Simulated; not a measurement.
# What NaSe (Fm-3m) distorts into

Wanted: the energy along a soft mode of NaSe (Fm-3m) and the structure at the end.

Method: DFT PBEsol, scalar-relativistic, plane waves, PAW; PAW set soft_1.

### 1. Set-up

It takes space group Fm-3m (No. 225, cubic). The conventional cell has a = 5.870 Å, b = 5.870 Å, c = 5.870 Å, α = 90.00°, β = 90.00°, γ = 90.00°. Na has 6 Se at 2.94 Å nearest. Nearest to Se lie 6 Na at 2.94 Å. Farther neighbours and most contacts between anions are not listed.

### 2. The dispersion

The cell comes from relaxations at this level that are not shown. Stability and thermal properties need the whole zone. Linear response on a 4×4×4 q mesh gives force constants as far as a supercell of that size would.

The input, input.yaml:

```yaml
crystal:
  lattice:
    - [0.0, 2.9350370986, 2.9350370986]
    - [2.9350370986, 0.0, 2.9350370986]
    - [2.9350370986, 2.9350370986, 0.0]
  atoms:
    - { symbol: Na, position: [0.0, 0.0, 0.0] }
    - { symbol: Se, position: [0.5, 0.5, 0.5], spin: 0.74 }
kpoints:
  mp_grid: { grid: [12, 12, 12] }
hamiltonian:
  xc: pbesol
  pseudopotentials: { kind: paw, paw: { folder: soft_1 }, xc_functional: pbe }
scf:
  occupations: { method: gaussian, width: 0.15 }
output:
  eigenvalues: true
  populations: true
magnetization:
  spin_polarized: true
phonons:
  method: dfpt
  qmesh: [4, 4, 4]
  temperatures: { t_max: 1000, t_step: 50 }
  qpath:
    path:
      - [[0.0, 0.0, 0.0], [0.5, 0.0, 0.5], [0.625, 0.25, 0.625]]
      - [[0.375, 0.375, 0.75], [0.0, 0.0, 0.0], [0.5, 0.5, 0.5], [0.5, 0.25, 0.75], [0.5, 0.0, 0.5]]
    npoints: 10
```

Started as:

```bash
dft run input.yaml --threads 4 --pin off --max-ram 10240MiB --backend cpu --events-out ev --progress --plain --runs-dir out
```

Numbers of over 12 decimals in the logs are rounded to 6 here.

What it wrote:

```text
Engine: dft, x86_64-unknown-linux-gnu
Pseudopotentials: kind: paw
Pseudopotential: Na, paw, valence charge 9, recommended cutoff 420 eV (normal), soft_1/Na.paw
Pseudopotential: Se, paw, valence charge 16, recommended cutoff 420 eV (normal), soft_1/Se.paw
Functional definition: PBEsol
  exchange = pbesol_x
  correlation = pbesol_c
Crystal: 2 atoms, lattice volume = 50.567 Å³
Basis set: ecut = 420 eV, 965 PW (Γ), exchange–correlation on 60×60×60 points (8 copies of the dense FFT grid, shifted against one another)
Bands: 17, of which v1, the nominal top of the filled ones, is band 13 counted from 1 (12 counted from 0)
Symmetry: 48 space group operations
Space group: Fm-3m (ITA 225), of the structure as read, at distance tolerance 3.7e-5 Å
Magnetic group: BNS 225.116 (UNI 1618), of the structure as read, at distance tolerance 3.7e-5 Å
k-points: 72 of 1728
Non-local potential: Na, projectors of the file, l = 0: 3, l = 1: 2, l = 2: 1
Non-local potential: Se, projectors of the file, l = 0: 2, l = 1: 2, l = 2: 3, l = 3: 1
PAW form: soft (Blöchl's): semilocal exchange-correlation on the pseudo side does not see the compensation charge
PAW frozen core: Na, regenerated for the run's functional, and the local potential with it (the file was generated under x = pbe(κ = 0.804, μ = 0.219515), c = pbe(β = 0.066725))
PAW frozen core: Se, regenerated for the run's functional, and the local potential with it (the file was generated under x = pbe(κ = 0.804, μ = 0.219515), c = pbe(β = 0.066725))
PAW one-centre angular grid: Na, 110 points (default); XC on 64 Gauss nodes
PAW one-centre angular grid: Se, 590 points (default); XC on 64 Gauss nodes
Initial density: superposition of atomic densities (chi_scale 0.1, normalization cell, long waves kept (reshape's long-wave potential 0.00 eV rms))
Starting moments: Σ|m| = 0.74 μB on 1 of 2 sites
Initial wavefunctions: pseudopotential atomic-orbital guess
Functional: x = pbesol(κ = 0.804, μ = 0.123457), c = pbesol(β = 0.046)
SCF 1 converged in 19 iterations: F = -6900.837769 eV  dr2 = 7.03e-10
  greatest PAW one-centre occupation: 1.000 electrons in one spin orbital (limit 2), on the Se atom at site 1 (counted from 0), in its partial waves of l = 2
a single point of the input's cell can leave the moments in the input for a lower state (scf.lower_state_search): this run first made a single point of its cell. This run's own SCFs start from the density of the state that the single point found, with the moments in the input. The single point stayed on the moments in the input.
Initial density: read from a saved state, or passed on in memory by an earlier SCF of this step, an earlier step, the calling program or the single point that the run made first
Stability of the state it starts from, as read at its close in the collinear treatment: not read negative (Ritz values of 1 − χ₀K, real part plus size of imaginary part, from 0.55 to 0.89, by its mixing steps under the symmetry group of the SCF that read it); its run was given moments
Starting moments: Σ|m| = 0.74 μB on 1 of 2 sites; this step starts from the density that it was given
iter 1 solved again at ethr=1.27e-6 eV; its pass at ethr=3.10e-3 eV (dr2=3.17e-4 eV) is discarded
SCF iter   1: F=—  HF=-6900.837769 eV  |F-HF|=—  |Δ(HF+E_count)|=         —  Δρ=9.01e-7 (↑9.01e-7 ↓8.44e-7)  dr2=6.98e-10  dr2_m=9.77e-11  M=0.914 μB ∫|m|=0.932 μB  β_m=0.30  ethr=1.27e-6  ⟨swp⟩=2.9  Hψ=17310  notcnv=0
eigensolver tolerance schedule: the retry pair's looser diagonalisation over-reported the residual by 454687.19 of it (diagonalisation noise at an unbounded share of the residual, at the tolerance the schedule requests for it); recorded, not acted on — ethr = c·dr2/N_el stays at c = 1.0e-1
preconditioner: auto → Kerker (q_TF=auto, 2.426 Å⁻¹)  [metal: Δε(μ)=0.018 eV  Ē_g=11.187 eV  σ=0.150 eV  W_gap=0.07  n_scr=14 (ndim 8)  ℏωp=13.8 eV  f_vac=0.008  D(μ)=2.07/eV (n_scr^D=14)]
spin=Collinear: Kerker preconditioning applied to the charge; magnetization (m = ρ↑ − ρ↓) channel mixes plain (no charge-response kernel on spin).
SCF iter   2: F=—  HF=-6900.837769 eV  |F-HF|=—  |Δ(HF+E_count)|=   3.46e-7  Δρ=6.30e-7 (↑4.10e-7 ↓6.30e-7)  dr2=4.64e-10  dr2_m=5.89e-11  M=0.914 μB ∫|m|=0.932 μB  β_m=0.42  ethr=2.79e-12  ⟨swp⟩=4.0  Hψ=6522  notcnv=0
SCF iter   3: F=—  HF=-6900.837769 eV  |F-HF|=—  |Δ(HF+E_count)|=  3.64e-12  Δρ=4.71e-7 (↑2.99e-7 ↓4.71e-7)  dr2=2.25e-10  dr2_m=4.06e-11  M=0.914 μB ∫|m|=0.932 μB  β_m=0.71  ethr=1.85e-12  ⟨swp⟩=2.0  Hψ=4070  notcnv=0
SCF iter   4: F=—  HF=-6900.837769 eV  |F-HF|=—  |Δ(HF+E_count)|=  9.55e-11  Δρ=2.18e-7 (↑1.48e-7 ↓2.18e-7)  dr2=4.14e-11  dr2_m=1.05e-11  M=0.914 μB ∫|m|=0.932 μB  β_m=0.81  ethr=1.00e-12  ⟨swp⟩=2.5  Hψ=3306  notcnv=0
SCF iter   5: F=-6900.837769 eV  HF=-6900.837769 eV  |F-HF|=4.55e-12  |Δ(HF+E_count)|=  3.18e-11  Δρ=4.71e-8 (↑4.71e-8 ↓4.18e-8)  dr2=1.95e-12  dr2_m=5.61e-13  M=0.914 μB ∫|m|=0.932 μB  ethr=1.00e-12  ⟨swp⟩=3.9  Hψ=10284  notcnv=0
SCF 2 converged in 5 iterations: F = -6900.837769 eV  dr2 = 1.95e-12
iter 1 solved again at ethr=1.27e-6 eV; its pass at ethr=3.10e-3 eV (dr2=3.18e-4 eV) is discarded
SCF iter   1: F=—  HF=-6900.837769 eV  |F-HF|=—  |Δ(HF+E_count)|=         —  Δρ=5.62e-7 (↑5.62e-7 ↓4.74e-7)  dr2=3.90e-10  dr2_m=3.49e-11  M=0.914 μB ∫|m|=0.932 μB  β_m=0.30  ethr=1.27e-6  ⟨swp⟩=2.9  Hψ=17310  notcnv=0
eigensolver tolerance schedule: the retry pair's looser diagonalisation over-reported the residual by 815739.68 of it (diagonalisation noise at an unbounded share of the residual, at the tolerance the schedule requests for it); recorded, not acted on — ethr = c·dr2/N_el stays at c = 1.0e-1
spin=Collinear: Kerker preconditioning applied to the charge; magnetization (m = ρ↑ − ρ↓) channel mixes plain (no charge-response kernel on spin).
SCF iter   2: F=—  HF=-6900.837769 eV  |F-HF|=—  |Δ(HF+E_count)|=   2.17e-9  Δρ=1.51e-7 (↑1.44e-7 ↓1.51e-7)  dr2=1.89e-11  dr2_m=3.62e-12  M=0.914 μB ∫|m|=0.932 μB  β_m=0.27  ethr=1.56e-12  ⟨swp⟩=4.0  Hψ=6613  notcnv=0
SCF iter   3: F=—  HF=-6900.837769 eV  |F-HF|=—  |Δ(HF+E_count)|=  3.64e-12  Δρ=1.19e-7 (↑1.08e-7 ↓1.19e-7)  dr2=1.13e-11  dr2_m=2.24e-12  M=0.914 μB ∫|m|=0.932 μB  β_m=0.63  ethr=1.00e-12  ⟨swp⟩=3.5  Hψ=7235  notcnv=0
SCF iter   4: F=-6900.837769 eV  HF=-6900.837769 eV  |F-HF|=9.09e-13  |Δ(HF+E_count)|=  1.82e-12  Δρ=6.17e-8 (↑5.17e-8 ↓6.17e-8)  dr2=3.59e-12  dr2_m=5.71e-13  M=0.914 μB ∫|m|=0.932 μB  ethr=1.00e-12  ⟨swp⟩=2.0  Hψ=4822  notcnv=0
SCF 3 converged in 4 iterations: F = -6900.837769 eV  dr2 = 3.59e-12
phonons: the bands overlap, so this run is a metal and interpolates without the dipole-dipole term. If the crystal is really an insulator or semiconductor, its LO-TO splitting is missing
NSCF: frozen V_eff on 72 k-points
NSCF: frozen V_eff on 163 k-points
DFPT response loops at q = (0, 0, 0) (fractional): preconditioner auto → Kerker (q_TF=auto, 2.426 Å⁻¹) (partly filled bands, converged f_vac=0.008); β = 1.00, the filter's whole step (`scf.mixing.beta` (0.30) is not read by the response loops under this deck's `scf.mixing.preconditioner`; to damp them name `kerker` or `kerker_dos`, under which they read `scf.mixing.beta`, and type it under 1.00, their step now; both keys bind the ground state too); Broyden in place of MSR1
NSCF: frozen V_eff on 1872 k-points
DFPT response loops at q = (0, 0, 0.25) (fractional): mixed as the last ones told, above
NSCF: frozen V_eff on 952 k-points
DFPT response loops at q = (0, 0, -0.5) (fractional): mixed as the last ones told, above
NSCF: frozen V_eff on 1020 k-points
DFPT response loops at q = (0, 0.25, 0.25) (fractional): mixed as the last ones told, above
NSCF: frozen V_eff on 3456 k-points
DFPT response loops at q = (0, 0.25, -0.5) (fractional): mixed as the last ones told, above
NSCF: frozen V_eff on 1872 k-points
DFPT response loops at q = (0, 0.25, -0.25) (fractional): mixed as the last ones told, above
NSCF: frozen V_eff on 560 k-points
DFPT response loops at q = (0, -0.5, -0.5) (fractional): mixed as the last ones told, above
NSCF: frozen V_eff on 1020 k-points
DFPT response loops at q = (0.25, -0.5, -0.25) (fractional): mixed as the last ones told, above
SCF converged after 5 iterations
Magnetization: 0.9142 μB (12.9571 up, 12.0429 down)
Absolute magnetization: 0.9188 μB (∫|ρ↑−ρ↓|, with the PAW one-centre terms)
Spin contamination: 0.0015 ħ² per cell (⟨S²⟩ above its minimum at these occupations)
Per-site moments (μB) at R_I (Å): [(0.017678, 1.210703), (0.674833, 1.210703)]
Free energy (F): -6900.837769 eV
Harris-Foulkes:  -6900.837769 eV  (|F-HF|=4.55e-12)
Internal energy: -6900.814453 eV  (E = F + TS)
E sigma→0 (E₀):  -6900.826111 eV
Entropy (-TS):   -0.023316 eV (-11.658 meV/atom)
Fermi energy:    3.433265 eV
--- Per-component energies (eV) ---
  E_band       = -637.611856
  E_kinetic    = 223.670363
  E_local      = -4199.567002  (includes V_loc(G=0)·N_el)
  E_nonlocal   = -73.537016
  E_hartree    = 1917.973087
  E_xc         = -120.180921
  E_vxc        = -136.372269  (∫ρ·V_xc dr)
  E_paw        = -2370.187930  (= ΣΔE_a)
  E_vpaw       = -287.751735  (= ΣTr[D̂ρ^β])
  E_aug_tail   = -0.000351  (compensation charges beyond the density's cutoff)
  E_ewald      = -2280.047829
  E_core_change = 1.063146  (= ΣΔE_core)
  E_smearing   = -0.023316  (= −TS)
  E_closure    = 0.000000  (closes the sum)
  Σ components = -6900.837769   (vs F -6900.837769, Δ=0.00e0)
--- Band table (eV; the first three rows and the last of 144) ---
  k-point 0 ↑: bands = [... 9 lower, -8.5048, 3.5170, 3.5170, 3.5170, 7.2507, 11.9740, 11.9740, 11.9740]
  k-point 1 ↑: bands = [... 9 lower, -8.4735, 3.2076, 3.4869, 3.4869, 7.5731, 11.7137, 12.0798, 12.0798]
  k-point 2 ↑: bands = [... 9 lower, -8.3860, 2.5299, 3.4071, 3.4071, 8.2188, 11.4008, 12.2798, 12.2798]
  k-point 71 ↓: bands = [... 9 lower, -7.1514, 2.1830, 2.1830, 2.8806, 10.5271, 11.6906, 11.6906, 12.6296]
--- Phonons (Γ-DFPT): 2 representative perturbations + reference (Σ response iterations 6) ---
  ASR residual: 5.481e-5 → 0.000e0 eV/Å²; symmetrization residual: 2.493e-7 eV/Å²
  ASR residual per site (eV/Å²): 5.48e-5 1.97e-6
  Γ frequencies (cm⁻¹): 0.00 0.00 0.00 171.06 171.06 171.06
--- Phonons (arbitrary-q DFPT): 8 irreducible q on the 4×4×4 mesh ---
  q = [0.0000, 0.0000, 0.0000] (star 1, of the zone-centre solve; hermiticity 2.60e-7, symmetrization 8.37e-12): -0.00 0.00 0.00 171.06 171.06 171.06
  q = [0.0000, 0.0000, 0.2500] (star 8, 2 solved perturbations on 936 of 1728 k-point pairs; hermiticity 1.56e-7, symmetrization 1.37e-11): 41.94 45.49 45.49 159.42 160.52 160.52
  q = [0.0000, 0.0000, -0.5000] (star 4, 2 solved perturbations on 476 of 1728 k-point pairs; hermiticity 6.25e-13, symmetrization 2.47e-11): 72.68 72.68 75.02 145.55 145.55 146.03
  q = [0.0000, 0.2500, 0.2500] (star 6, 4 solved perturbations in 1608 linear systems a pass and spin channel, the states on 510 of 1728 k-point pairs; hermiticity 1.46e-6, symmetrization 1.34e-12): -39.21 -39.21 65.93 149.41 173.91 173.91
  q = [0.0000, 0.2500, -0.5000] (star 24, 4 solved perturbations in 5328 linear systems a pass and spin channel, the states on 1728 of 1728 k-point pairs; hermiticity 2.97e-6, symmetrization 6.63e-12): -34.05 28.59 37.42 162.69 164.77 170.00
  q = [0.0000, 0.2500, -0.2500] (star 12, 4 solved perturbations in 2892 linear systems a pass and spin channel, the states on 936 of 1728 k-point pairs; hermiticity 1.95e-6, symmetrization 1.31e-11): -54.48 67.77 68.11 146.13 147.50 177.04
  q = [0.0000, -0.5000, -0.5000] (star 3, 4 solved perturbations in 886 linear systems a pass and spin channel, the states on 280 of 1728 k-point pairs; hermiticity 9.34e-7, symmetrization 2.24e-12): -32.13 -32.13 -30.23 176.19 176.19 183.27
  q = [0.2500, -0.5000, -0.2500] (star 6, 4 solved perturbations in 1544 linear systems a pass and spin channel, the states on 510 of 1728 k-point pairs; hermiticity 1.61e-6, symmetrization 2.84e-12): -45.21 -45.21 44.80 147.34 179.56 179.56
  sum rule: each row above includes the acoustic sum rule's correction from the zone centre's row sums; it moved no ω² by more than (0.81 cm⁻¹)²
  mesh force constants: q→R imaginary residual 7.91e-18; ASR residual 5.481e-5 → 0.000e0 eV/Å²; symmetrization residual 2.442e-15 eV/Å²
  interpolated dispersion: 62 rows × 6 modes
  density of states and harmonic sums: on the 20×20×20 q-mesh, interpolated from the force constants of a 4×4×4 supercell (no non-analytic term)
  largest difference from the sums on the solved wave vectors: F 1.78e-2 eV, S 2.71e-5 and C_V 9.30e-6 eV/K
  zero-point energy: 0.035678 eV/cell   skipped modes (ω ≤ 0): 321, of them read as no rigid motion or as one in doubt: 318 (1.233e0 modes/cell left out, lowest -54.48 cm⁻¹)   left out of the sums: 2.05e-1 of the cell's modes: C_V's classical limit lies that fraction below 3 k_B per atom; for a crystal, a wire or a layer, F and S can be off by more, and a phonons.interpolated_qmesh denser along its periods is the remedy for the sampling
--- Löwdin populations: 2 sites ---
  site symbol       q [e]    m [muB]
     0     Na      8.3866    -0.0148
     1     Se     16.5729     0.9301
  spilling = 0.001619 (of n_electrons = 25.000000)
```

Elapsed: 6.4 min, on 4 threads of Intel Xeon Platinum 8375C at 2.90GHz (Ice Lake), shared host; peak memory 5.7 GiB.

The column dr2 measures how far the density is from self-consistency, as an energy; F and HF (Harris–Foulkes) agree once it is small.

This step gave:

```yaml
magnetization: 0.9142 μB
absolute_magnetization: 0.9188 μB
site_moments: 0.01768, 0.6748 μB
volume_per_atom: 25.28 Å³
gap_on_the_k_mesh: 0 eV
sum_rule_residual_before_enforcement: 5.48e-5 eV/Å²
lowest_frequency_on_the_path: -54.83 cm⁻¹
point_group: m-3m
highest_frequency_on_the_path_or_at_a_solved_wavevector: 183.3 cm⁻¹
highest_optical_mode_at_the_zone_centre_no_lo_to_term: 171.1 cm⁻¹
lowest_optical_zone_centre_mode: 171.1 cm⁻¹
lowest_mode_on_the_q_mesh_acoustic_modes_at_gamma_apart: -54.48 cm⁻¹
```

Frequencies (cm⁻¹) solved at each irreducible wavevector; negative means imaginary. Frequencies by wavevector, by row:

```csv
q in reciprocal lattice units,star,mode 1,mode 2,mode 3,mode 4,mode 5,mode 6
0 0 0,1,0,0,0,171.1,171.1,171.1
0 0 0.25,8,41.9,45.5,45.5,159.4,160.5,160.5
0 0 -0.5,4,72.7,72.7,75,145.6,145.6,146
0 0.25 0.25,6,-39.2,-39.2,65.9,149.4,173.9,173.9
0 0.25 -0.5,24,-34,28.6,37.4,162.7,164.8,170
0 0.25 -0.25,12,-54.5,67.8,68.1,146.1,147.5,177
0 -0.5 -0.5,3,-32.1,-32.1,-30.2,176.2,176.2,183.3
0.25 -0.5 -0.25,6,-45.2,-45.2,44.8,147.3,179.6,179.6
```

Interpolated from a 4×4×4 q mesh. Phonon branches along the path, in cm⁻¹:

```csv
point,branch 1,branch 2,branch 3,branch 4,branch 5,branch 6
Γ,0,0,0,171,171,171
halfway,-39,-39,66,149,174,174
X,-32,-32,-30,176,176,183
halfway,-36,-32,-25,173,173,183
U,-46,-14,26,164,166,181
jump to K,-46,-14,26,164,166,181
halfway,-49,66,67,149,150,175
Γ,0,0,0,171,171,171
halfway,42,46,46,159,160,160
L,73,73,75,146,146,146
halfway,-27,33,63,146,166,168
W,-45,-45,45,147,180,180
halfway,-39,-38,12,164,177,182
X,-32,-32,-30,176,176,183
```

The phonon branches as a text plot (rows in cm⁻¹):

```
    178 |      *******************                      *********
    168 |******  *     ****       **********          **      *
    158 |  *    *          *     ***       ***      **      **
    149 |   ****            *****             **************
    139 |
    129 |
    119 |
    109 |
     99 |
     89 |
     79 |                                        *
     69 |    ***             ****              *******
     59 |   *               *    *            *    ** **
     49 |       *           *     **        **       *  ***
     39 |  *               *      **       **       *      *
     30 |        *        **        *     **          *     **
     20 | *              *           *   **          *
     10 |                            *  **             *
      0 |*                            **
    -10 | *       **    * *          *
    -20 |  *           * *          *                         *
    -30 |   *       *****         **                  * *      **
    -40 |    *******   ***       *                     *** ****
    -50 |                 *******                        ***
         Γ           X  U|K            Γ         L        W     X
```

Symmetry leaves 8 wavevectors to solve. The lowest mode among them, the acoustic zeros apart, lies at q = (0, 0.25, -0.25) and is imaginary, 54.5i cm⁻¹, so the energy falls along it.

### 3. The mode frozen in, largest atomic shift 0 Å

The mode followed lies at q = (0, 0.25, -0.25) with frequency 54.5i cm⁻¹, the softest among the wavevectors solved. At small amplitude the distorted cell has space group no. 62 by a symmetry search on the positions. The undistorted cell that holds it gives the zero of energy on the same k mesh.

System of this step: NaSe. It takes space group Fm-3m (No. 225, cubic). The conventional cell has a = 5.870 Å, b = 5.870 Å, c = 5.870 Å, α = 90.00°, β = 90.00°, γ = 90.00°. Nearest to Na lie 6 Se at 2.94 Å. Nearest to Se lie 6 Na at 2.94 Å. Farther neighbours and most contacts between anions are not listed.

input.yaml, the sections that differ from step 2:

```yaml
crystal:
  lattice:
    - [0.0, 2.9350370986, 2.9350370986]
    - [-5.8700741971, 0.0, 0.0]
    - [0.0, -5.8700741971, 5.8700741971]
  atoms:
    - { symbol: Na, position: [0.0, 1.0, 1.0] }
    - { symbol: Na, position: [0.0, 0.0, 0.5] }
    - { symbol: Na, position: [0.5, 0.5, 0.25] }
    - { symbol: Na, position: [0.5, 0.5, 0.75] }
    - { symbol: Se, position: [0.0, 0.5, 0.0], spin: 0.74 }
    - { symbol: Se, position: [0.0, 0.5, 0.5], spin: 0.74 }
    - { symbol: Se, position: [0.5, 0.0, 0.25], spin: 0.74 }
    - { symbol: Se, position: [0.5, 0.0, 0.75], spin: 0.74 }
kpoints:
  mp_grid: { grid: [8, 6, 4] }
output:
  forces: true
  stress: true
  eigenvalues: true
  populations: true
# hamiltonian, scf, magnetization: as in step 2
# phonons: removed
```

What it wrote:

```text
[...]
Crystal: 8 atoms, lattice volume = 202.270 Å³
Basis set: ecut = 420 eV, 3913 PW (Γ), exchange–correlation on 60×80×120 points (8 copies of the dense FFT grid, shifted against one another)
Bands: 62, of which v1, the nominal top of the filled ones, is band 50 counted from 1 (49 counted from 0)
Symmetry: 32 space group operations
[...]
--- Löwdin populations: 8 sites ---
  site symbol       q [e]    m [muB]
     0     Na      8.3865    -0.0146
     1     Na      8.3865    -0.0146
     2     Na      8.3865    -0.0146
     3     Na      8.3865    -0.0146
     4     Se     16.5731     0.9321
     5     Se     16.5731     0.9321
     6     Se     16.5731     0.9321
     7     Se     16.5731     0.9321
  spilling = 0.001618 (of n_electrons = 100.000000)
[key lines of the parts left out:]
SCF converged after 19 iterations
Magnetization: 3.6657 μB (51.8329 up, 48.1671 down)
Free energy (F): -27603.350122 eV
Fermi energy:    3.437660 eV
P = ⅓ Tr σ = -0.0016 GPa (-0.016 kbar)
```

It took 30 s on 4 threads; peak memory 1.3 GiB; 1.9 min of CPU time.

This step gave:

* magnetization: 3.666 μB
* absolute magnetization: 3.681 μB
* site moments: 0.01776, 0.01776, 0.01776, 0.01776, 0.6762, 0.6762, 0.6762, 0.6762 μB
* pressure: -0.001575 GPa
* energy from the undistorted cell: 0 meV/atom

The cell carries a net spin moment of 3.67 μB and an absolute one of 3.68 μB.

(Continued in part 2 of 2.)

[Logs are printed without paths, hosts, clocks, repeated set-up lines and the standing remarks that a program may print on its own settings, such as how far it seeks lower states.]

[Hosts, paths, dates, database ids (printed as entryN), source tags and the programs' standing remarks are cut or masked in the printed files.]
